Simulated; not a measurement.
Records of electronic-structure calculations.

## Dy2TeSe2: relaxing a made-up structure

It takes space group Immm (No. 71, orthorhombic). Conventional cell: a = 4.303 Å, b = 5.690 Å, c = 13.394 Å, α = 90.00°, β = 90.00°, γ = 90.00°. Nearest to Dy lie 4 Se at 2.87 Å and 2 Te at 3.10 Å. Te has 4 Dy at 3.10 Å nearest. Nearest to Se lie 4 Dy at 2.87 Å. Farther neighbours and most contacts between anions are not listed.

| Quantity | Value |
| --- | --- |
| method | DFT, PBE, plane-wave PAW, default files, scalar-relativistic, ferromagnetic start, cell and ions relaxed at zero pressure (and 1 further level or step) |
| program | unnamed code |
| settings of one run | cutoff 420 eV, 8×8×8 k-mesh, Fermi-Dirac occupations, smearing width 0.05 eV, collinear spin, starting moments 5 5 0 0 0 μB |
| cost | 2 runs, 4 min in all on 4 threads of Intel Xeon 6975P-C (Granite Rapids), shared host (the runs of this entry) |
| notes | In doubt: a part-filled 4f shell, where there is one, can sit in one of many states, so energies may not be the lowest and differences between runs may mislead; derivatives with an open 4f shell can jump between states, which bears on forces and vibrations. The run is spin-polarised, with a total moment of 9.94 μB a cell (absolute 9.94). The f shell may be open and has no Hubbard U, so its place in energy and the volume are uncertain. Bands cross the Fermi level, so it is a metal or semimetal at this level. Semilocal functionals can close a small real gap, so this isn’t settled for compounds with anions. Spin-orbit coupling is left out, which can matter for elements this heavy. |
| space group, relaxed | Immm |
| conventional cell | a = 4.303, b = 5.690, c = 13.394 Å; α = 90.0°, β = 90.0°, γ = 90.0° |
| volume per atom | 32.80 Å³ (guess 32.31) |
| total moment | 9.94 μB in the cell of 5 atoms |

Dy2TeSe2 relaxes to Immm with a = 4.303, b = 5.690 and c = 13.394 Å. The guessed volume was near the relaxed one.

[Hosts, paths, dates, database ids (printed as entryN), source tags and the programs' standing remarks are cut or masked in the printed files.]
